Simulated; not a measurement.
# SnGe (model cell, started as rocksalt type), mode at q = (0, -0.5, -0.5) of 11.0i cm⁻¹, pattern of space group no. 11: energy from the parent against largest atomic shift, fitted and tested on a withheld row

System: SnGe (model cell, started as rocksalt type), mode at q = (0, -0.5, -0.5) of 11.0i cm⁻¹, pattern of space group no. 11, 2 Sn and 2 Ge in the cell. Cell as run: a = 4.033, b = 4.033, c = 5.704 Å, angles 90.0, 90.0, 90.0°, 4 atoms. From the study “SnGe (model cell, started as rocksalt type): a soft mode frozen in”.

Method: DFT PBEsol, scalar-relativistic, plane waves, PAW. Settings shared by all rows: cutoff 420 eV, Methfessel-Paxton occupations, smearing width 0.15 eV. How so shallow a well moves with the k mesh was not tested. Each path keeps the symmetry of its pattern, so a lower phase may lie along a pattern not tried. Spin-orbit coupling is left out, which can matter for the heavy elements here. The starting cell was built on a prototype and not taken from a measurement, so the phase need not exist.

Computed values, one withheld:

```csv
largest atomic shift (Å),energy from the parent (meV/atom)
0,0.00
0.04,-0.09
0.08,-0.32
0.14,-0.73
0.22,-0.92
0.32,?
0.45,9.21
```

**Question.** Choose a law, fit it, and give the withheld energy from the parent (largest atomic shift = 0.32 Å).

**Law.** Measured from the parent, where it is zero, the energy is expanded in even powers of the amplitude, as for a mode whose two signs are alike. In symbols, E = c2 u² + c4 u⁴ + c6 u⁶, with energy from the parent in meV/atom.

**Fit.** Least squares on 5 rows gives c2 = -51.8157, c4 = 740.757 and c6 = -1285.32.

```csv
largest atomic shift (Å),computed,fit,computed − fit
0.04,-0.09,-0.081,-0.009
0.08,-0.32,-0.302,-0.018
0.14,-0.73,-0.741,0.011
0.22,-0.92,-0.918,-0.002
0.45,9.21,9.210,0.000
```

The quadratic term is negative, so the parent is unstable along this mode; the fit's minimum lies at u = 0.197 Å, 0.97 meV/atom down.

**Prediction.** At largest atomic shift = 0.32 Å the law predicts 1.081 meV/atom. The computed value is 0.61 meV/atom, 0.471 below the prediction. The row lies between fitted rows, so this is an interpolation. The miss is 46 times the rms residual of the fit, 0.010.

So the prediction fails: the law follows the fitted rows but not this one.

Wall times in the study that this comes from, which may hold more runs than are used here (PBEsol, SnGe, cutoff 420 eV), all on 4 threads of Arm Neoverse N1, shared host:

| run | atoms | k-mesh | q-mesh | runs | wall time |
| --- | --- | --- | --- | --- | --- |
| SCF | 2 | 6×6×6 | – | 1 | 0.98 s |
| cell relaxation | 2 | 6×6×6 | – | 1 | 3.9 s |
| cell relaxation | 2 | 12×12×12 | – | 2 | 6.5 to 8.7 s each |
| DFPT phonons | 2 | 12×12×12 | – | 1 | 23 s |
| DFPT phonons | 2 | 12×12×12 | 4×4×4 | 1 | 11 min |
| SCF | 4 | 10×10×6 | – | 22 | 7.2 to 19 s each |
| cell relaxation | 4 | 10×10×6 | – | 2 | 2 to 2.3 min each |
| cell relaxation | 4 | 10×8×10 | – | 1 | 2.1 min |
| DFPT phonons | 4 | 10×8×10 | – | 1 | 3.2 min |
| cell relaxation | 4 | 10×10×8 | – | 1 | 2 min |
| DFPT phonons | 4 | 10×10×8 | – | 1 | 2.6 min |

[Logs are printed without paths, hosts, clocks, repeated set-up lines and the standing remarks that a program may print on its own settings, such as how far it seeks lower states.]

[Hosts, paths, dates, database ids (printed as entryN), source tags and the programs' standing remarks are cut or masked in the printed files.]
